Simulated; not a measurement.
Records of electronic-structure calculations.

## Relaxing Li(110)/C(110) interface (224 atoms)

The cell holds 224 atoms: 54 Li and 170 C. Cell: a = 14.799 Å, b = 10.465 Å, c = 14.248 Å, α = 90.0°, β = 90.0°, γ = 90.0°. It derives from Li and C. bcc Li(110), 3 repeat layers, 18 surface cells, strained -0.62 and -0.62 %; diamond-structure C(110), 5 layers, 17 cells, +0.63 and +0.63 %; outer planes 2.12 A apart and 2.12 A at the second interface of the periodic stack, displaced by a Gaussian of 0.02 A; then relaxed. Regions: Li, 54 atoms (54 Li); C, 170 atoms (170 C). The structure's axis is c.

| Quantity | Value |
| --- | --- |
| method | Kohn-Sham DFT, PBE, PAW (set soft_2), plane waves |
| program | unnamed code |
| settings of one run | cutoff 420 eV, 1×1×1 k-mesh, Fermi-Dirac occupations, smearing width 0.05 eV, threads 4, repeats 1×1×1 |
| cost | 4 runs, 12 min in all on 4 threads of Arm Neoverse V2, shared host (the runs of this entry) |
| notes | One k-point samples the zone, so gaps and level spacings can miss the band edges. The host structure and its lattice constant were typed by rule, without a check against the phase diagram. Only the Γ point is sampled, in a cell whose shortest periodic width is 10 Å, which is coarse for a cell with partly filled levels. |
| energy change in the relaxation | -113.8 meV/atom |
| r.m.s. displacement | 0.343 Å |
| largest displacement | 1.058 Å |
| free energy per atom | -239.4006 eV/atom |
| density | 1.819 g/cm³ |
| pressure | -0.09596 GPa |
| r.m.s. force component | 0.00596 eV/Å |
| wall time of the 3 DFT runs | 12 min |

Relaxation lowers the energy by 114 meV/atom and moves atoms by 0.34 Å r.m.s.; the r.m.s. force component goes from 1.4 to 0.0060 eV/Å, the pressure goes from -6.6 to -0.096 GPa. First to last step the energy falls by 25.498 eV; the largest move, 1.06 Å, is that of Li6, with 1 other atom within 2 % of it.

[Hosts, paths, dates, database ids (printed as entryN), source tags and the programs' standing remarks are cut or masked in the printed files.]
